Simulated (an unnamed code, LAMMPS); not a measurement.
# Molecular dynamics of 42Ga2O3-58Al2O3 (mol %) with crystalline order left by the classical run (95 atoms), part 3 of 3

How do the atoms of 42Ga2O3-58Al2O3 (mol %) with crystalline order left by the classical run (95 atoms) move, and what local order do they keep?

unnamed code; Kohn-Sham DFT, revPBE, PAW (set soft_2), plane waves.

The cell: 16 Ga, 22 Al and 57 O. The quench rate of 100 K/ps far exceeds what a furnace or splat quench reaches. The starting topology of bonds comes from the classical model. The Brillouin zone is sampled at Γ only, in a cell whose shortest periodic width is 10 Å.

So far. Step 4 (Dynamics at 300 K): Over the second half of 304 fs the temperature averages 297 K with swings of 14 K r.m.s. The conserved energy stays within 0.037 meV/atom, peak to peak. From first frame to last O has the largest mean square displacement, 0.065 Å² at the end; the farthest move is 0.64 Å. The count of bonds goes from 202 in the first frame to 194 in the last, by one set of cutoffs: 10 pairs passed out of them and 2 came within.

## Step 6: Single point at the last frame

The last frame is solved once more, with the analyses that the dynamics left out.

input.yaml reads:

```yaml
crystal:
  lattice:
    - [9.81985, 0.0, 0.0]
    - [0.0, 9.81985, 0.0]
    - [0.0, 0.0, 9.81985]
  atoms:
    - { symbol: Ga, position: [0.44283, 0.91846, 0.68726] }
    - { symbol: Ga, position: [0.22147, 0.7004, 0.74681] }
    - { symbol: Ga, position: [0.70423, 0.04726, 0.87761] }
    - { symbol: Ga, position: [0.18283, 0.81393, 0.03781] }
    - { symbol: Ga, position: [0.03555, 0.45521, 0.30583] }
    - { symbol: Ga, position: [0.57406, 0.98523, 0.39317] }
    - { symbol: Ga, position: [0.9644, 0.05155, 0.11374] }
    - { symbol: Ga, position: [0.28037, 0.03095, 0.22756] }
    - { symbol: Ga, position: [0.56728, 0.48246, 0.36009] }
    - { symbol: Ga, position: [0.73704, 0.5902, 0.84492] }
    - { symbol: Ga, position: [0.76416, 0.46998, 0.11197] }
    - { symbol: Ga, position: [0.77899, 0.70201, 0.36624] }
    - { symbol: Ga, position: [0.02596, 0.52887, 0.96445] }
    - { symbol: Ga, position: [0.02839, 0.23354, 0.55224] }
    - { symbol: Ga, position: [0.94058, 0.28628, 0.82351] }
    - { symbol: Ga, position: [0.93102, 0.82215, 0.83078] }
    - { symbol: Al, position: [0.13865, 0.02315, 0.80834] }
    - { symbol: Al, position: [0.71808, 0.81383, 0.62445] }
    - { symbol: Al, position: [0.61763, 0.32684, 0.86472] }
    - { symbol: Al, position: [0.68636, 0.28474, 0.6085] }
    - { symbol: Al, position: [0.15367, 0.2587, 0.01627] }
    - { symbol: Al, position: [0.37927, 0.46059, 0.92174] }
    - { symbol: Al, position: [0.05573, 0.76793, 0.29303] }
    - { symbol: Al, position: [0.89255, 0.01959, 0.43475] }
    - { symbol: Al, position: [0.34778, 0.74668, 0.42253] }
    - { symbol: Al, position: [0.96002, 0.5507, 0.59486] }
    - { symbol: Al, position: [0.15867, 0.93115, 0.54487] }
    - { symbol: Al, position: [0.58096, 0.22802, 0.16829] }
    - { symbol: Al, position: [0.4258, 0.1276, 0.9456] }
    - { symbol: Al, position: [0.27383, 0.46453, 0.60258] }
    - { symbol: Al, position: [0.31122, 0.28785, 0.24987] }
    - { symbol: Al, position: [0.52866, 0.59336, 0.63649] }
    - { symbol: Al, position: [0.48647, 0.79477, 0.19608] }
    - { symbol: Al, position: [0.29516, 0.55084, 0.16966] }
    - { symbol: Al, position: [0.76124, 0.81962, 0.10468] }
    - { symbol: Al, position: [0.35357, 0.19877, 0.55813] }
    - { symbol: Al, position: [0.4612, 0.77122, 0.93249] }
    - { symbol: Al, position: [0.78575, 0.24544, 0.35351] }
    - { symbol: O, position: [0.0924, 0.86079, 0.69885] }
    - { symbol: O, position: [0.13223, 0.3889, 0.87984] }
    - { symbol: O, position: [0.92546, 0.37764, 0.63905] }
    - { symbol: O, position: [0.59373, 0.78008, 0.05813] }
    - { symbol: O, position: [0.05306, 0.93465, 0.94534] }
    - { symbol: O, position: [0.37133, 0.6233, 0.011] }
    - { symbol: O, position: [0.84825, 0.85306, 0.4936] }
    - { symbol: O, position: [0.21347, 0.30164, 0.58364] }
    - { symbol: O, position: [0.31432, 0.83481, 0.84019] }
    - { symbol: O, position: [0.89719, 0.78001, 0.2206] }
    - { symbol: O, position: [0.43693, 0.29879, 0.87044] }
    - { symbol: O, position: [0.51313, 0.98632, 0.85979] }
    - { symbol: O, position: [0.75754, 0.30615, 0.1765] }
    - { symbol: O, position: [0.27892, 0.39658, 0.07471] }
    - { symbol: O, position: [0.8594, 0.66864, 0.69154] }
    - { symbol: O, position: [0.40598, 0.90254, 0.34883] }
    - { symbol: O, position: [0.42916, 0.51213, 0.50041] }
    - { symbol: O, position: [0.16694, 0.18596, 0.19835] }
    - { symbol: O, position: [0.29037, 0.03177, 0.63293] }
    - { symbol: O, position: [0.1368, 0.58316, 0.62376] }
    - { symbol: O, position: [0.47795, 0.37381, 0.23051] }
    - { symbol: O, position: [0.10388, 0.92605, 0.20549] }
    - { symbol: O, position: [0.35548, 0.52917, 0.75378] }
    - { symbol: O, position: [0.58637, 0.71121, 0.78619] }
    - { symbol: O, position: [0.69419, 0.58371, 0.24367] }
    - { symbol: O, position: [0.65084, 0.67581, 0.51769] }
    - { symbol: O, position: [0.61499, 0.48083, 0.97316] }
    - { symbol: O, position: [0.41926, 0.65672, 0.28159] }
    - { symbol: O, position: [0.97399, 0.20198, 0.99841] }
    - { symbol: O, position: [0.61029, 0.17508, 0.9973] }
    - { symbol: O, position: [0.09908, 0.68409, 0.90399] }
    - { symbol: O, position: [0.69706, 0.37743, 0.45152] }
    - { symbol: O, position: [0.86938, 0.07623, 0.27335] }
    - { symbol: O, position: [0.41143, 0.144, 0.12813] }
    - { symbol: O, position: [0.3551, 0.88318, 0.08239] }
    - { symbol: O, position: [0.80552, 0.15121, 0.51984] }
    - { symbol: O, position: [0.59227, 0.93928, 0.5739] }
    - { symbol: O, position: [0.86409, 0.45468, 0.9016] }
    - { symbol: O, position: [0.96645, 0.60633, 0.41557] }
    - { symbol: O, position: [0.60502, 0.15518, 0.32811] }
    [... 11 atom lines left out ...]
    - { symbol: O, position: [0.79921, 0.97662, 0.02403] }
    - { symbol: O, position: [0.83271, 0.70992, 0.96606] }
    - { symbol: O, position: [0.79128, 0.92644, 0.75671] }
    - { symbol: O, position: [0.96443, 0.30875, 0.37852] }
    - { symbol: O, position: [0.02309, 0.14107, 0.73838] }
    - { symbol: O, position: [0.65519, 0.84632, 0.27792] }
kpoints:
  mp_grid: { grid: [1, 1, 1] }
hamiltonian:
  xc: revpbe
scf:
  occupations: { method: fixed }
output:
  forces: true
  stress: true
  populations: intrinsic
  dos:
    method: { smearing: { sigma: 0.08 } }
    de: 0.1
    projected: { site_lists: { Al: [Al], Ga: [Ga], O: [O] } }
  eigenvalues: true
  write_density: true
  write_potential: true
  volumetric_format: npy
```

On the command line:

```console
$ dft run input.yaml --threads 4 --pin off --max-ram 8192MiB --backend cpu --events-out ev --progress --plain --runs-dir out
```

Numbers of over 12 decimals in the logs are rounded to 6 here.

Log:

```text
[...]
Crystal: 95 atoms, lattice volume = 946.923 Å³
Basis set: ecut = 420 eV, 18613 PW (Γ), exchange–correlation on 144×144×144 points (8 copies of the dense FFT grid, shifted against one another)
Bands: 403, of which v1, the nominal top of the filled ones, is band 308 counted from 1 (307 counted from 0)
Symmetry: 1 space group operations
[...]
k-points: 1
[...]
SCF iter   1: F=—  HF=-104952.774450 eV  |F-HF|=—  |Δ(HF+E_count)|=         —  Δρ=4.34e-3  dr2=1.77e-1  ethr=1.77e-3  ⟨swp⟩=5.0  Hψ=1394  notcnv=0  defer=93
[...]
SCF iter  10: F=-104952.754723 eV  HF=-104952.754723 eV  |F-HF|=1.23e-8  |Δ(HF+E_count)|=   6.82e-9  Δρ=1.01e-6  dr2=9.97e-9  ethr=1.62e-11  ⟨swp⟩=8.0  Hψ=2174  notcnv=0
SCF 1 converged in 10 iterations: F = -104952.754723 eV  dr2 = 9.97e-9
[...]
SCF converged after 10 iterations
Free energy (F): -104952.754723 eV
[...]
Internal energy: -104952.754723 eV  (E = F + TS)
E sigma→0 (E₀):  -104952.754723 eV
Fermi energy:    7.845686 eV
[...]
--- Forces (eV/Å), atoms counted from 1 ---
  atom   1  Ga    -0.47765671     0.40524625     0.67200514
  atom   2  Ga    -0.35767024    -0.16331115    -0.02357537
  atom   3  Ga     0.36034510    -0.18082255    -0.05908053
  atom   4  Ga    -0.63978413     0.33688734    -0.50793812
  atom   5  Ga     0.72643457     0.33829521    -0.01426234
  atom   6  Ga     0.85619071     0.64148651    -0.40171180
  atom   7  Ga    -0.60928737    -0.07415487    -0.27729594
  atom   8  Ga    -0.12798217    -0.41672060     0.37257893
  atom   9  Ga    -0.25503129    -0.25608084    -0.04703149
  atom  10  Ga    -0.40531412     0.10846350    -0.65712641
  atom  11  Ga     0.72884309     1.31285791    -1.53987970
  atom  12  Ga     0.58518472     1.19338890     0.47270391
  atom  13  Ga    -0.00760051    -1.00093188     0.69759833
  atom  14  Ga    -0.46961000     0.31687728     0.31895009
[...]
atom  94  O      0.39028774    -0.15446022    -1.54003771
  atom  95  O     -0.86860851     0.91574939     0.73346863
  max |Σ_I F_I| component: 1.02e-4 eV/Å
--- Stress (GPa, compression-positive) ---
        9.280928       0.377684       1.774653
        0.377684      11.776693       1.238077
        1.774643       1.238075      12.525308
  P = ⅓ Tr σ = 11.1943 GPa (111.943 kbar)
--- Band table (eV) ---
[...]
--- intrinsic populations: 95 sites ---
  site symbol       q [e]
     0     Ga     11.9807
     1     Ga     11.9687
     2     Ga     11.9078
[...]
94      O      6.7783
  spilling = 0.000000 (of n_electrons = 616.000000)
```

Wall time 17 s (4 threads of Arm Neoverse V2, shared host); peak memory 1.4 GiB; 64 s of CPU time.

Read from the output:

* free energy: -104952.7547 eV
* free energy per atom: -1104.7658 eV/atom
* SCF cycles: 10
* pressure: 11.19 GPa
* r.m.s. force component: 0.7003 eV/Å
* longest force: 3.013 eV/Å
* Fermi energy: 7.846 eV
* gap (highest filled to lowest empty level): 2.695 eV

Neighbours are counted within 2.49 Å (O-Al), 2.50 Å (O-Ga), the cutoffs taken from the dynamics.

Length of the force by element and coordination:

| element | coordination | atoms | mean length of the force (eV/Å) | spread | least | most |
| --- | --- | --- | --- | --- | --- | --- |
| Al | all | 22 | 1.16 | 0.623 | 0.220 | 2.44 |
| Al | 4 | 6 | 1.61 | 0.624 | 0.591 | 2.44 |
| Al | 5 | 11 | 0.903 | 0.542 | 0.220 | 1.85 |
| Al | 6 | 5 | 1.19 | 0.45 | 0.517 | 1.91 |
| Ga | all | 16 | 0.872 | 0.437 | 0.364 | 2.15 |
| Ga | 4 | 3 | 1.05 | 0.182 | 0.801 | 1.22 |
| Ga | 5 | 5 | 0.903 | 0.655 | 0.364 | 2.15 |
| Ga | 6 | 8 | 0.785 | 0.284 | 0.394 | 1.41 |
| O | all | 57 | 1.10 | 0.549 | 0.164 | 3.01 |
| O | 2 | 1 | 1.15 | 0 | 1.15 | 1.15 |
| O | 3 | 32 | 1.18 | 0.643 | 0.164 | 3.01 |
| O | 4 | 24 | 0.996 | 0.382 | 0.386 | 1.78 |

Intrinsic-atomic-orbital charges by element and coordination:

| element | coordination | atoms | mean charge (e) | spread | least | most |
| --- | --- | --- | --- | --- | --- | --- |
| Al | all | 22 | 1.33 | 0.0287 | 1.27 | 1.38 |
| Al | 4 | 6 | 1.36 | 0.0197 | 1.33 | 1.38 |
| Al | 5 | 11 | 1.33 | 0.0166 | 1.30 | 1.36 |
| Al | 6 | 5 | 1.29 | 0.0144 | 1.27 | 1.31 |
| Ga | all | 16 | 1.04 | 0.0248 | 0.993 | 1.09 |
| Ga | 4 | 3 | 1.03 | 0.0178 | 1.02 | 1.06 |
| Ga | 5 | 5 | 1.06 | 0.0248 | 1.02 | 1.09 |
| Ga | 6 | 8 | 1.04 | 0.0208 | 0.993 | 1.07 |
| O | all | 57 | -0.807 | 0.0592 | -0.926 | -0.671 |
| O | 2 | 1 | -0.918 | 0 | -0.918 | -0.918 |
| O | 3 | 32 | -0.818 | 0.058 | -0.926 | -0.689 |
| O | 4 | 24 | -0.788 | 0.0529 | -0.877 | -0.671 |

Density of states as counts of states in windows of 1 eV (from the Fermi level), total and the larger projections:

| from (eV) | to (eV) | total | O p | O s | Ga d |
| --- | --- | --- | --- | --- | --- |
| -18 | -17 | 50.9 | 0.3 | 38.9 | 2.5 |
| -17 | -16 | 10.5 | 0.1 | 8.5 | 0.6 |
| -16 | -15 | 1.3 | 0.0 | 1.0 | 0.0 |
| -15 | -14 | 0.8 | 0.0 | 0.0 | 0.8 |
| -14 | -13 | 117.8 | 2.0 | 1.5 | 113.5 |
| -13 | -12 | 41.4 | 0.7 | 1.9 | 38.3 |
| -12 | -8 | 0.0 | 0.0 | 0.0 | 0.0 |
| -8 | -7 | 12.8 | 8.5 | 0.2 | 0.1 |
| -7 | -6 | 29.3 | 20.2 | 0.9 | 0.3 |
| -6 | -5 | 36.8 | 27.0 | 1.3 | 0.3 |
| -5 | -4 | 46.4 | 36.2 | 1.4 | 0.4 |
| -4 | -3 | 51.8 | 43.2 | 1.0 | 0.4 |
| -3 | -2 | 60.2 | 53.8 | 0.7 | 0.5 |
| -2 | -1 | 69.2 | 64.9 | 0.5 | 0.6 |
| -1 | 0 | 34.6 | 33.2 | 0.2 | 0.2 |
| 0 | 1 | 0.8 | 0.8 | 0.0 | 0.0 |
| 1 | 2 | 0.0 | 0.0 | 0.0 | 0.0 |
| 2 | 3 | 2.0 | 0.2 | 0.6 | 0.0 |
| 3 | 4 | 0.0 | 0.0 | 0.0 | 0.0 |
| 4 | 5 | 7.6 | 2.0 | 1.2 | 0.0 |

The curve was stored every 0.10 eV, coarse against its broadening of 0.08 eV, so these counts are rough.

With fixed occupations the program's Fermi level is the highest filled level; weight inside the gap is the broadening of levels at its edges.

Between -20 and -18 eV lie 51 more states.

The levels nearest the highest filled one (over half full), pooled over k-points and spins:

| level less the highest filled one (eV) | occupation |
| --- | --- |
| -0.369 | 2 |
| -0.308 | 2 |
| -0.254 | 2 |
| -0.224 | 2 |
| -0.0452 | 2 |
| 0 | 2 |
| 2.69 | 0 |
| 4.55 | 0 |
| 4.72 | 0 |
| 4.84 | 0 |
| 4.98 | 0 |
| 5.21 | 0 |

Valence density in the ac plane at fractional y = 0.461, with atoms of Ga and Al and O within 0.2 Å of it. It is the smooth field of the valence electrons, not physical close to the nuclei.

Ten steps, logarithmic in the rise over the least value, from '0' (0 e/Å³) to '9' (34 e/Å³), each cell a mean:
```
3321100010000013565311133322
2222210000000012454211356532
1123210000000001122101356531
0112210001110000001001234320
0001100012211000112110011100
0000000013321000244310000000
0000000012210001356520000000
0000000011110001356420001121
1000000000000000123210001222
1000000000111100001000001121
0000000001223210000000000010
0000000001244310000110000000
0000000000234311111211000000
0000000000012123322211000000
2211123210000137752110000001
6752245531000148851000000012
8972356531000124421000000013
6742234421001111110000000012
2210012210001211000011000123
3200001110001110000124311345
4200001221000000000269732356
3100012332100000001269831244
1100002332100001222234411112
2210001121100002454211111111
```
Columns run along a (9.8 Å), rows up along c (9.8 Å). Atoms in or near the plane, at fractional coordinates: Ga at (0.04, 0.31), Ga at (0.76, 0.11), Al at (0.38, 0.92), Al at (0.27, 0.60), O at (0.61, 0.97), O at (0.86, 0.90), O at (0.23, 0.31), O at (0.65, 0.71).

Electrostatic potential energy in the ac plane at fractional y = 0.461, with atoms of Ga and Al and O within 0.2 Å of it. With pseudopotentials it is smooth inside the atoms' cores, unlike the true potential.

Ten even steps from '0' (-26 eV) to '9' (14 eV), each cell a mean:
```
3357999864554686000688865675
4467899855774588313899600056
7777799864654688888888600058
8998999976556789988888853589
9999999998788999988889999999
9999999997689999842589999999
9999998777789999500179999999
8999975456789999610289999888
7899864664689988876899998766
7889855774589999999999998765
7889864444676899999999998876
8899886557731599999999999888
8899998889853687788999999999
8888999999998853357899999998
4457887899998633335899999986
3335720179998633335899999874
3334600059999743346899999863
3335852378899876678999999874
5567888767899999999877789875
4889988656789999998643358610
2899998666899999998433337400
6899998547899999998433336732
7788998657888999988633358888
4468999886557898202776788986
```
Columns run along a (9.8 Å; values clipped at the 3rd and 97th percentile), rows up along c (9.8 Å). Atoms in or near the plane, at fractional coordinates: Ga at (0.04, 0.31), Ga at (0.76, 0.11), Al at (0.38, 0.92), Al at (0.27, 0.60), O at (0.61, 0.97), O at (0.86, 0.90), O at (0.23, 0.31), O at (0.65, 0.71).

Mean intrinsic-atomic-orbital charges: Al +1.33, Ga +1.04, O -0.81 e.

The surroundings of O69, whose charge lies farthest from its element's mean, nearest first, numbered as they follow in the input and with coordinates relative to it.

| atom | x | y | z | distance (Å) | bonds | intrinsic-atomic-orbital charge (e) | Fx | Fy | Fz (eV/Å) |
| --- | --- | --- | --- | --- | --- | --- | --- | --- | --- |
| O69 | 0.00 | 0.00 | 0.00 | 0.00 | 4 | -0.67 | 0.61 | 0.53 | -0.56 |
| Ga13 | -0.72 | -1.52 | 0.59 | 1.79 | 4 | 1.02 | -0.01 | -1.00 | 0.70 |
| Ga2 | 1.20 | 0.16 | -1.54 | 1.96 | 6 | 1.03 | -0.36 | -0.16 | -0.02 |
| Ga4 | 0.82 | 1.28 | 1.31 | 2.01 | 6 | 1.05 | -0.64 | 0.34 | -0.51 |
| Ga16 | -1.65 | 1.36 | -0.72 | 2.25 | 6 | 1.04 | 0.17 | -0.73 | 0.52 |
| O43 | -0.45 | 2.46 | 0.41 | 2.53 | 4 | -0.73 | -0.04 | -0.25 | 0.29 |
| O47 | 2.11 | 1.48 | -0.63 | 2.66 | 4 | -0.76 | 0.39 | -0.19 | -0.49 |
| O39 | -0.07 | 1.74 | -2.01 | 2.66 | 4 | -0.80 | 0.26 | 0.78 | -0.09 |
| O91 | -2.62 | 0.25 | 0.61 | 2.70 | 3 | -0.76 | 0.12 | 0.04 | -0.14 |
| O85 | 0.73 | -0.05 | 2.67 | 2.77 | 3 | -0.85 | -1.77 | 0.02 | 0.96 |
| O40 | 0.33 | -2.90 | -0.24 | 2.93 | 3 | -0.79 | -1.19 | -0.08 | 0.07 |
| O44 | 2.67 | -0.60 | 1.05 | 2.93 | 3 | -0.89 | 0.55 | -0.30 | -0.67 |
| O58 | 0.37 | -0.99 | -2.75 | 2.95 | 3 | -0.84 | 0.15 | -0.83 | -0.46 |

The column of bonds counts only the pairs O-Al within 2.49 Å, O-Ga within 2.50 Å; other neighbours, such as metal atoms beside each other in a compound, aren't counted, and periodic images can show an atom twice.

## Step 7: Outcome

| Property | Result |
| --- | --- |
| mean temperature, second half | 297 K |
| temperature swing, second half | 13.99 K |
| slope of the conserved energy against time, by least squares | 0.0364 meV/atom/ps |
| free energy per atom | -1104.7658 eV/atom |
| pressure | 11.19 GPa |
| r.m.s. force component | 0.7003 eV/Å |
| gap (highest filled to lowest empty level) | 2.695 eV |
| wall time of the 3 DFT runs | 24 min |

Over the second half of 304 fs the temperature averages 297 K with swings of 14 K r.m.s. The conserved energy stays within 0.037 meV/atom, peak to peak. The count of bonds goes from 202 in the first frame to 194 in the last, by one set of cutoffs: 10 pairs passed out of them and 2 came within. The run spans 0.30 ps, too short for its means to be equilibrium values. Counting bonds as in the table, 50 % of Al atoms have 5, 50 % of Ga atoms have 6 and 56 % of O atoms have 3 bonded neighbours. 2 % of the oxygens bridge two formers (Al and Ga) and 0 % are non-bridging; 56 % join three; 42 % join four. Between filled and empty levels lie 2.69 eV (at Γ alone); a semilocal functional tends to put such gaps too low. In a disordered cell it changes from sample to sample, and tail or defect levels can set it.

**Limits.** The starting topology of bonds comes from the classical model; in DFT 10 of its 202 bonded pairs passed out of the cutoffs and 2 came within them. The stress is far from hydrostatic: its diagonal is 9.3, 11.8, 12.5 GPa, compression counted positive. The pressure of 11 GPa is that of one thermal frame at a volume set beforehand, without the kinetic term.

[Logs are printed without paths, hosts, clocks, repeated set-up lines and the standing remarks that a program may print on its own settings, such as how far it seeks lower states.]

[Hosts, paths, dates, database ids (printed as entryN), source tags and the programs' standing remarks are cut or masked in the printed files.]
